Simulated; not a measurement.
# Is the response still linear at 0.3 V/Å? 2H-WSSe 3 layers, 2H (AA')

The dipole of a slab grows in proportion to a weak field along its normal. Does the weak-field slope carry to a strong field?

Set-up. Plane waves with PAW datasets (the program's set soft_2), PBE-D3(BJ); atoms held at their relaxed places, 18 Å of vacuum, dipole correction, cell area 8.96 Å², 18×18 k-points, smearing 0.02585 eV. Without field the slab has a gap of 0.36 eV.

```
  run  field (V/Å)  dipole (e·Å)
run 1        −0.10      −0.18043
run 2         0.00      −0.10035
run 3         0.10      −0.01979
run 4         0.30             ?
```

Q: Estimate the withheld value from the rows shown.

A least-squares line through the 3 rows shown has slope 0.803200 and intercept −0.100190; no row lies more than 0.00016 e·Å off it. A perfect conductor with that slope would be 180.95 × 0.80320 / 8.96 = 16.22 Å thick. At 0.30 it gives 0.803200 × 0.30 + (−0.100190) = 0.14077 e·Å, beyond the rows fitted. Rounding and scatter of the rows alone allow about ±0.00048 e·Å there.

The run itself gives 0.14940 e·Å: a miss of +0.00863 e·Å. That is 3.6 % of the induced dipole, a departure from the straight line; meanwhile the gap has gone from 0.36 eV to 0.06 eV.

**Limits.** Ions are held, so this is the electronic response. Of the series that stay linear within 1 %, this collection keeps about one in seven, and it keeps all that bend. With a small gap or none the response hangs on mesh and smearing, which were not varied here. Spin-orbit coupling is left out, which changes the bands of elements this heavy.

Wall times in the study that this comes from, which may hold more runs than are used here (PBE-D3(BJ), WSeS, 9 atoms, cutoff 420 eV), all on 4 threads of Intel Xeon at 2.50GHz (Skylake/Cascade Lake), shared host:

| run | k-mesh | runs | wall time |
| --- | --- | --- | --- |
| cell relaxation | 12×12×1 | 1 | 7.9 min |
| SCF, bands and DOS | 18×18×1 | 1 | 75 s |
| SCF and bands | 18×18×1 | 4 | 81 to 88 s each |

[Logs are printed without paths, hosts, clocks, repeated set-up lines and the standing remarks that a program may print on its own settings, such as how far it seeks lower states.]
